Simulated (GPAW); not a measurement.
# Calculated records

### The basis that the transmission of graphene, current along zigzag, 2 cells wide; a K atom over a ring needs

The cell holds 97 atoms: 96 C and 1 K. Its edges and angles: a = 8.522 Å, b = 12.000 Å, c = 29.520 Å, α = 90.0°, β = 90.0°, γ = 90.0°. Regions: left lead, 40 atoms (40 C); channel, 17 atoms (16 C and 1 K); right lead, 40 atoms (40 C). Vacuum lies along b. The structure is stacked along c, and the current runs across the ab planes.

* method: GPAW LCAO, PAW setups; Landauer transmission from Green's functions with principal layers (ASE), zero bias (and 1 further level or step)
* program: GPAW 26.7.0
* settings of one run: szp(dzp) basis, PBE, grid spacing 0.2 Å, smearing width 0.1 eV, energies (-1.5, 1.5, 0.075) eV, broadening 0.001 eV, 5×1×2 SCF mesh, 9 k-points along the leads, period 7.38 Å, temperature 77 K, bias (0.1, 0.2, 0.5, 1, 1.5, 2) V, collinear spin, repeats 2, starting moments on C, summing to 1.5 μB
* cost: 4 runs, 1.9 h in all on 1 thread of Arm Neoverse V2, shared host (the runs of this entry)
* notes: The geometry was built from estimated bond lengths and not relaxed, so the numbers describe this model structure. The currents use the zero-bias T(E) throughout, which holds only while the bias is small against the distance to the nearest feature. One magnetic start was tried; another order may lie lower.
* conductance: 0.233 G₀
* transmission at the Fermi level, mean of the spins: 0.235

In the szp basis the junction conducts 0.233 G₀ at 77 K, with T = 0.235 as the mean of the two spins at the Fermi level; the sz basis reaches that conductance within 10 %. Measured against the first run (szp), the nearest curve is that of szp-LDA (r.m.s. 0.041) and the farthest that of sz (0.31).

[Hosts, paths, dates, database ids (printed as entryN), source tags and the programs' standing remarks are cut or masked in the printed files.]
